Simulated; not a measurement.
# Lattice dynamics of ScAs (model cell, started as CsCl type), part 2 of 2

Task: relax ScAs (model cell, started as CsCl type), then find its harmonic phonons.

DFT PBE, scalar-relativistic, plane waves, PAW; PAW set soft_1.

So far. Step 3 (Relaxing to small forces for the phonons): The forces vanish by symmetry and the pressure is -0.010 GPa, within the tolerances set. The cell now holds 19.48 Å³/atom. The relaxed cell has a = 3.390 Å (conventional setting).

The structure was built from a prototype and need not be the compound's stable phase.

### Step 4. Zone-centre response

The zone centre comes first: it holds the modes that light can see, as far as symmetry allows. No field response is asked, since the mesh shows no gap.

Contents of input.yaml:

```yaml
crystal:
  lattice:
    - [3.3902362257, 0.0, 0.0]
    - [0.0, 3.3902362257, 0.0]
    - [0.0, 0.0, 3.3902362257]
  atoms:
    - { symbol: Sc, position: [0.0, 0.0, 0.0] }
    - { symbol: As, position: [0.5, 0.5, 0.5] }
kpoints:
  mp_grid: { grid: [12, 12, 12] }
hamiltonian:
  xc: pbe
  pseudopotentials: { kind: paw, paw: { folder: soft_1 } }
scf:
  occupations: { method: methfessel_paxton, width: 0.2 }
output:
  eigenvalues: true
phonons:
  method: dfpt
```

Launch:

```sh
dft run input.yaml --threads 4 --pin off --max-ram 10240MiB --backend cpu --events-out ev --progress --plain --runs-dir out
```

Numbers of over 12 decimals in the logs are rounded to 6 here.

Log:

```text
[...]
Crystal: 2 atoms, lattice volume = 38.966 Å³
Basis set: ecut = 420 eV, 751 PW (Γ), exchange–correlation on 48×48×48 points (8 copies of the dense FFT grid, shifted against one another)
Bands: 17, of which v1, the nominal top of the filled ones, is band 13 counted from 1 (12 counted from 0)
Symmetry: 48 space group operations
k-points: 196 of 1728 (irreducible under 8 space group operations, time reversal used)
[...]
SCF iter   1: F=—  HF=-6994.049094 eV  |F-HF|=—  |Δ(HF+E_count)|=         —  Δρ=4.68e-2  dr2=1.43e0  ethr=3.10e-3  ⟨swp⟩=5.0  Hψ=13652  notcnv=0
[...]
SCF iter   9: F=-6993.738272 eV  HF=-6993.738272 eV  |F-HF|=0.00e0  |Δ(HF+E_count)|=  8.73e-11  S|Δr|=    0.00e0  Δρ=2.76e-8  dr2=2.00e-13  ethr=1.00e-12  ⟨swp⟩=5.1  Hψ=14153  notcnv=0
[...]
SCF 1 converged in 9 iterations: F = -6993.738272 eV  dr2 = 2.00e-13
[...]
DFPT response loops at Γ: preconditioner auto → Kerker (q_TF=auto, 2.550 Å⁻¹) (partly filled bands, converged f_vac=0.000); β = 1.00, the filter's whole step (`scf.mixing.beta` (0.50) is not read by the response loops under this deck's `scf.mixing.preconditioner`; to damp them name `kerker` or `kerker_dos`, under which they read `scf.mixing.beta`, and type it under 1.00, their step now; both keys bind the ground state too); Broyden in place of MSR1
SCF converged after 9 iterations
[...]
Free energy (F): -6993.738272 eV
[...]
Internal energy: -6993.739837 eV  (E = F + TS)
E sigma→0 (E₀):  -6993.738664 eV
Entropy (-TS):   0.001565 eV (0.783 meV/atom)
Fermi energy:    11.942920 eV
[...]
--- Band table (eV; the first three rows and the last of 196) ---
  k-point 0: bands = [... 9 lower, -0.4392, 11.2674, 11.2674, 12.3125, 12.3125, 12.3125, 14.3139, 14.3139]
  k-point 1: bands = [... 9 lower, -0.3642, 10.6998, 11.3103, 12.1928, 12.1928, 12.4652, 14.3250, 14.4899]
  k-point 2: bands = [... 9 lower, -0.1469, 9.5309, 11.4324, 11.9256, 11.9256, 12.8491, 14.3555, 14.9295]
  k-point 195: bands = [... 9 lower, 3.2478, 7.7583, 7.7583, 7.7583, 15.0178, 15.0178, 15.0178, 15.2683]
--- Phonons (Γ-DFPT): 2 representative perturbations + reference, on 196 of 1728 k-points (Σ response iterations 6) ---
  k mesh reduced under 8 symmetry operations, with k and −k counted as one. Each operation leaves every solved perturbation unchanged. A smaller set is not used because it would not reduce the number of displacements times k-points to solve
  ASR residual: 7.002e-6 → 0.000e0 eV/Å²; symmetrization residual: 4.086e-6 eV/Å²
  ASR residual per site (eV/Å²): 7.00e-6 7.56e-8
  Γ frequencies (cm⁻¹): 0.00 0.00 0.00 116.77 116.77 116.77
  non-analytic LO–TO correction: not included (Born effective charges unavailable; polar crystals: no LO–TO splitting at Γ)
```

Wall time 7.4 s (4 threads of Arm Neoverse V2, shared host); peak memory 0.67 GiB; 27 s of CPU time.

The column dr2 measures how far the density is from self-consistency, as an energy; F and HF (Harris–Foulkes) agree once it is small.

This step gave:

```yaml
sum_rule_residual_before_enforcement: 7.00e-6 eV/Å²
point_group: m-3m
highest_optical_mode_at_the_zone_centre_no_lo_to_term: 116.8 cm⁻¹
lowest_optical_zone_centre_mode: 116.8 cm⁻¹
```

Patterns of degenerate modes are one choice out of their space. The modes at Γ (shares of kinetic energy by element, %):

```tsv
mode	frequency (cm⁻¹)	symmetry	Sc %	As %
1	0.0	acoustic	38	62
2	0.0	acoustic	38	62
3	0.0	acoustic	38	62
4	116.8	T1u	62	38
5	116.8	T1u	62	38
6	116.8	T1u	62	38
```

Displacements in mode 4 (116.8 cm⁻¹), the largest set to 1:
```
Sc1  0.00  0.00  1.00
As2  0.00  0.00 -0.60
```

Before it was imposed, the acoustic sum rule was missed by 7.0e-6 eV/Å². Small misses are needed for a sound result but don't prove that mesh and cutoff are converged. The lowest optical mode is real, 117 cm⁻¹.

### Step 5. Response at finite wavevector

Stability and thermal properties need the whole zone. Linear response on a 4×4×4 q mesh gives force constants as far as a supercell of that size would.

Changes to input.yaml since step 4:

```diff
@@ -19 +19,8 @@
   method: dfpt
+  qmesh: [4, 4, 4]
+  temperatures: { t_max: 1000, t_step: 50 }
+  qpath:
+    path:
+      - [[0.0, 0.0, 0.0], [0.0, 0.5, 0.0], [0.5, 0.5, 0.0], [0.0, 0.0, 0.0], [0.5, 0.5, 0.5], [0.0, 0.5, 0.0]]
+      - [[0.5, 0.5, 0.5], [0.5, 0.5, 0.0]]
+    npoints: 10
```

Log:

```text
[...]
Crystal: 2 atoms, lattice volume = 38.966 Å³
Basis set: ecut = 420 eV, 751 PW (Γ), exchange–correlation on 48×48×48 points (8 copies of the dense FFT grid, shifted against one another)
Bands: 17, of which v1, the nominal top of the filled ones, is band 13 counted from 1 (12 counted from 0)
Symmetry: 48 space group operations
k-points: 84 of 1728
[...]
SCF iter   1: F=—  HF=-6994.049105 eV  |F-HF|=—  |Δ(HF+E_count)|=         —  Δρ=4.68e-2  dr2=1.43e0  ethr=3.10e-3  ⟨swp⟩=5.0  Hψ=5850  notcnv=0
[...]
SCF iter   9: F=-6993.738272 eV  HF=-6993.738272 eV  |F-HF|=9.09e-13  |Δ(HF+E_count)|=  8.37e-11  S|Δr|=    0.00e0  Δρ=2.74e-8  dr2=1.99e-13  ethr=1.00e-12  ⟨swp⟩=5.1  Hψ=6054  notcnv=0
[...]
SCF 1 converged in 9 iterations: F = -6993.738272 eV  dr2 = 1.99e-13
[...]
SCF iter   1: F=—  HF=-6993.738271 eV  |F-HF|=—  |Δ(HF+E_count)|=         —  Δρ=3.39e-7  dr2=2.12e-11  ethr=1.95e-8  ⟨swp⟩=2.9  Hψ=9774  notcnv=0
eigensolver tolerance schedule: the retry pair's looser diagonalisation over-reported the residual by 240026.83 of it (diagonalisation noise at an unbounded share of the residual, at the tolerance the schedule requests for it); recorded, not acted on — ethr = c·dr2/N_el stays at c = 1.0e-1
[...]
SCF iter   2: F=—  HF=-6993.738272 eV  |F-HF|=—  |Δ(HF+E_count)|=   1.16e-6  S|Δr|=    0.00e0  Δρ=2.34e-7  dr2=1.26e-11  ethr=1.00e-12  ⟨swp⟩=2.8  Hψ=2831  notcnv=0
SCF iter   3: F=-6993.738272 eV  HF=-6993.738272 eV  |F-HF|=7.28e-12  |Δ(HF+E_count)|=  3.64e-12  S|Δr|=    0.00e0  Δρ=1.29e-7  dr2=3.55e-12  ethr=1.00e-12  ⟨swp⟩=2.5  Hψ=3226  notcnv=0
SCF 2 converged in 3 iterations: F = -6993.738272 eV  dr2 = 3.55e-12
phonons: the bands overlap, so this run is a metal and interpolates without the dipole-dipole term. If the crystal is really an insulator or semiconductor, its LO-TO splitting is missing
NSCF: frozen V_eff on 84 k-points
[...]
DFPT response loops at q = (0, 0, 0) (fractional): preconditioner auto → Kerker (q_TF=auto, 2.550 Å⁻¹) (partly filled bands, converged f_vac=0.000); β = 1.00, the filter's whole step (`scf.mixing.beta` (0.50) is not read by the response loops under this deck's `scf.mixing.preconditioner`; to damp them name `kerker` or `kerker_dos`, under which they read `scf.mixing.beta`, and type it under 1.00, their step now; both keys bind the ground state too); Broyden in place of MSR1
[...]
SCF converged after 9 iterations
[...]
Free energy (F): -6993.738272 eV
[...]
Internal energy: -6993.739837 eV  (E = F + TS)
E sigma→0 (E₀):  -6993.738664 eV
Entropy (-TS):   0.001565 eV (0.783 meV/atom)
Fermi energy:    11.942920 eV
[...]
--- Band table (eV; the first three rows and the last of 84) ---
  k-point 0: bands = [... 9 lower, -0.4392, 11.2674, 11.2674, 12.3125, 12.3125, 12.3125, 14.3139, 14.3139]
  k-point 1: bands = [... 9 lower, -0.3642, 10.6998, 11.3103, 12.1928, 12.1928, 12.4652, 14.3250, 14.4899]
  k-point 2: bands = [... 9 lower, -0.1469, 9.5309, 11.4324, 11.9256, 11.9256, 12.8491, 14.3555, 14.9295]
  k-point 83: bands = [... 9 lower, 3.2478, 7.7583, 7.7583, 7.7583, 15.0178, 15.0178, 15.0178, 15.2683]
--- Phonons (Γ-DFPT): 2 representative perturbations + reference (Σ response iterations 6) ---
  ASR residual: 1.250e-5 → 0.000e0 eV/Å²; symmetrization residual: 2.035e-6 eV/Å²
  ASR residual per site (eV/Å²): 1.25e-5 3.73e-6
  Γ frequencies (cm⁻¹): 0.00 0.00 0.00 116.77 116.77 116.77
--- Phonons (arbitrary-q DFPT): 10 irreducible q on the 4×4×4 mesh ---
  q = [0.0000, 0.0000, 0.0000] (star 1, of the zone-centre solve; hermiticity 2.89e-6, symmetrization 3.55e-11): -0.00 -0.00 0.00 116.77 116.77 116.77
  q = [0.0000, 0.0000, 0.2500] (star 6, 4 solved perturbations in 1848 linear systems a pass and spin channel, the states on 588 of 1728 k-point pairs; hermiticity 1.04e-6, symmetrization 2.09e-12): -94.59 -94.59 86.82 86.82 119.13 151.48
[...]
q = [0.0000, 0.2500, -0.5000] (star 12, 6 solved perturbations on 588 of 1728 k-point pairs; hermiticity 6.76e-7, symmetrization 5.73e-8): -103.44 27.87 89.01 103.07 153.55 200.51
[...]
sum rule: each row above includes the acoustic sum rule's correction from the zone centre's row sums; it moved no ω² by more than (0.27 cm⁻¹)²
  mesh force constants: q→R imaginary residual 2.79e-18; ASR residual 1.250e-5 → 0.000e0 eV/Å²; symmetrization residual 2.665e-15 eV/Å²
  interpolated dispersion: 62 rows × 6 modes
  density of states and harmonic sums: on the 20×20×20 q-mesh, interpolated from the force constants of a 4×4×4 supercell (no non-analytic term)
  largest difference from the sums on the solved wave vectors: F 5.67e-2 eV, S 8.28e-5 and C_V 2.61e-5 eV/K
  zero-point energy: 0.036722 eV/cell   skipped modes (ω ≤ 0): 320, of them read as no rigid motion or as one in doubt: 317 (1.099e0 modes/cell left out, lowest -139.42 cm⁻¹)   left out of the sums: 1.83e-1 of the cell's modes: C_V's classical limit lies that fraction below 3 k_B per atom; for a crystal, a wire or a layer, F and S can be off by more, and a phonons.interpolated_qmesh denser along its periods is the remedy for the sampling
```

It took 3.6 min on 4 threads; peak memory 1.9 GiB.

This step gave:

* sum-rule residual before enforcement: 1.25e-5 eV/Å²
* lowest frequency on the path: -139.4 cm⁻¹
* highest frequency on the path or at a solved wavevector: 201.6 cm⁻¹
* lowest mode on the q mesh (acoustic modes at Γ apart): -139.4 cm⁻¹

Frequencies (cm⁻¹) solved at each irreducible wavevector; negative means imaginary. Frequencies by wavevector, by row:

```tsv
q in reciprocal lattice units	star	mode 1	mode 2	mode 3	mode 4	mode 5	mode 6
0 0 0	1	0	0	0	116.8	116.8	116.8
0 0 0.25	6	-94.6	-94.6	86.8	86.8	119.1	151.5
0 0 -0.5	3	-139.4	-139.4	52	52	158.2	192.9
0 0.25 0.25	12	-97.3	84.6	88.7	98.7	120.8	172.1
0 0.25 -0.5	12	-103.4	27.9	89	103.1	153.6	200.5
0 -0.5 -0.5	3	-138.9	-104.3	79.6	79.6	199.4	199.4
0.25 0.25 0.25	8	75.8	75.8	101.5	137.6	145.5	145.5
0.25 0.25 -0.5	12	68.4	78.7	100.4	111.9	154.7	199.7
0.25 -0.5 -0.5	6	70.6	105.8	105.8	115.2	189.4	189.4
-0.5 -0.5 -0.5	1	114.8	114.8	114.8	174.9	174.9	174.9
```

Interpolated from a 4×4×4 q mesh. Phonon branches along the path, in cm⁻¹:

```tsv
point	branch 1	branch 2	branch 3	branch 4	branch 5	branch 6
Γ	0	0	0	117	117	117
halfway	-95	-95	87	87	119	152
X	-139	-139	52	52	158	193
halfway	-103	28	89	103	154	200
M	-139	-104	80	80	199	199
halfway	-97	85	89	99	121	172
Γ	0	0	0	117	117	117
halfway	76	76	102	138	146	146
R	115	115	115	175	175	175
halfway	68	79	100	112	155	200
X	-139	-139	52	52	158	193
jump to R	115	115	115	175	175	175
halfway	71	106	106	115	190	190
M	-139	-104	80	80	199	199
```

The phonon branches as a text plot (rows in cm⁻¹):

```
    194 |      ************                       ********   ****
    180 |     *      *   * **              ********       ***
    166 |    *      *     *  *           ** **  ** *      *
    152 |   * ******          *         ****        ****** *
    138 |  * *             **  *     ****         *         *
    123 |** *              **** *****            *
    109 |***        **    *    *** *****   **********     ****
     95 |           ***  *******       *****      * **      * *
     81 |  ***    **  ***    **         *          ** **       **
     67 |     *   *        ** **                    *****    *
     52 | *    *** *                   *                **
     38 |                      **    **
     24 |*                       *  *                 *
     10 |                          *
     -4 |                         **                          *
    -19 |*                *      *  *                *
    -33 | *
    -47 |                       *
    -61 |  *        *
    -75 |         *            *                               *
    -90 |   *        *   *    *                       **      *
   -104 |    *      **********                                  *
   -118 |     *   **  *                                *       *
   -132 |      ***     **                               **      *
         Γ      X      M          Γ            R        X|R     M
```

Tetrahedra on a 20×20×20 mesh, mean over bins of 5 cm-1. Interpolated from a 4×4×4 q mesh. The phonon density of states by wavenumber; read off at these points:

```tsv
wavenumber (cm⁻¹)	phonon density of states (1/cm⁻¹/cell)
-138	6.6e-4
-128	0.00396
-112	0.00776
-102	0.0161
-98	0.0199
-92	0.0154
-78	0.0115
-68	0.00999
-58	0.00851
-42	0.0056
-32	0.00487
-22	0.00451
-8	0.00415
2	0.00414
12	0.00419
28	0.00478
38	0.00567
52	0.0110
62	0.0222
72	0.0255
88	0.0478
98	0.0537
108	0.0495
112	0.0643
122	0.0209
132	0.0143
142	0.0172
152	0.0332
158	0.0238
168	0.0193
178	0.0260
192	0.0377
198	0.0488
202	0.00822
```

The partial phonon density of states has structure finer than the step of the table below, so its rows give means over 10 cm⁻¹, whole bins alone (the curve runs from -149 to 217 cm⁻¹). Peaks (cm⁻¹: height): As 67.3: 0.0246, 94.9: 0.0447, 113.3: 0.0444, 152.3: 0.0188; Sc -95.9: 0.0177, -73.0: 0.0121, -27.0: 0.0065, 97.2: 0.0149, 196.0: 0.0394.

Phonopy on the run's constants, 17x17x17 mesh, Gaussian sigma 2.6 cm-1. Interpolated from a 4×4×4 q mesh. Table of partial phonon density of states by wavenumber; means over each step; values in 1/cm⁻¹/cell:

```tsv
wavenumber (cm⁻¹)	As	Sc
-140	1.4e-4	6.5e-4
-130	6.0e-4	0.00304
-120	0.00111	0.00514
-110	0.00166	0.00686
-100	0.00301	0.0149
-90	0.00351	0.0126
-80	0.00279	0.00866
-70	0.00325	0.00882
-60	0.00289	0.00652
-50	0.00246	0.00266
-40	0.00212	0.00130
-30	0.00196	0.00410
-20	0.00258	0.00404
-10	0.00233	0.00336
0	3.8e-4	5.3e-4
10	0.00123	2.6e-4
20	0.00152	0.00141
30	0.00140	0.00310
40	0.00213	0.00277
50	0.00612	0.00444
60	0.0144	0.00525
70	0.0216	0.00471
80	0.0240	0.00723
90	0.0398	0.0114
100	0.0396	0.0137
110	0.0410	0.0132
120	0.0238	0.00829
130	0.00759	0.00765
140	0.00926	0.00722
150	0.0163	0.0106
160	0.00872	0.0142
170	0.00298	0.0167
180	0.00294	0.0247
190	0.00276	0.0327
200	0.00174	0.0266
210	3.3e-5	6.0e-4
```

Second derivatives of the energy by pair, one row for each kind of neighbour of each atom listed. Each entry sums the pair over the periodic images of the supercell that the q mesh stands for, and in a polar crystal it holds the long-range dipole part too. Force constants by pair, by row:

```tsv
atom	neighbour	distance (Å)	third of the trace (eV/Å²)	along the pair's line (eV/Å²)
Sc1	itself	0	2.442	–
Sc1	As	2.936	-0.2606	-0.7233
Sc1	Sc	3.39	-0.482	-1.855
Sc1	Sc	4.795	0.0562	0.0124
Sc1	As	5.622	0.0343	0.0258
Sc1	Sc	5.872	0.1099	0.3843
Sc1	Sc	6.78	-0.0977	-0.0858
Sc1	As	7.389	0.0017	-0.0018
As2	itself	0	2.733	–
As2	Sc	2.936	-0.2606	-0.7233
As2	As	3.39	-0.0396	-1.021
As2	As	4.795	0.0288	0.0657
As2	Sc	5.622	0.0343	0.0258
As2	As	5.872	-0.1698	-0.2529
As2	As	6.78	-0.2165	-0.2367
As2	Sc	7.389	0.0017	-0.0018
```

Symmetry leaves 10 wavevectors to solve. The lowest mode among them, the acoustic zeros apart, lies at q = (0, 0, -0.5) and is imaginary, 139.4i cm⁻¹, so the energy falls along it.

### Step 6. Outcome

```json
{"space group after relaxation (within 0.01 Å)": "Pm-3m", "volume per atom": "19.5 Å³", "electronic character": "no gap on this mesh", "highest optical mode at the zone centre (no LO-TO term)": "117 cm⁻¹", "lowest optical zone-centre mode": "117 cm⁻¹", "lowest mode on the q mesh (acoustic modes at Γ apart)": "-139 cm⁻¹", "highest frequency on the path or at a solved wavevector": "202 cm⁻¹", "imaginary modes on the 4×4×4 q mesh": "yes"}
```

Modes are clearly imaginary (beyond 10i cm⁻¹) at 5 of the 10 irreducible wavevectors, most at q = (0, 0, -0.5) (139.4i cm⁻¹), so this structure is not a minimum of the energy. The optical modes at Γ form one degenerate level at 117 cm⁻¹. With no gap, or one that is small against the smearing, the frequencies hang on the k mesh and the smearing, most of all near Kohn anomalies. The starting cell was built on a prototype and not taken from a measurement, so the phase need not exist. These are harmonic frequencies at zero temperature: anharmonic shifts, linewidths and thermal expansion are left out.

[Logs are printed without paths, hosts, clocks, repeated set-up lines and the standing remarks that a program may print on its own settings, such as how far it seeks lower states.]

[Hosts, paths, dates, database ids (printed as entryN), source tags and the programs' standing remarks are cut or masked in the printed files.]
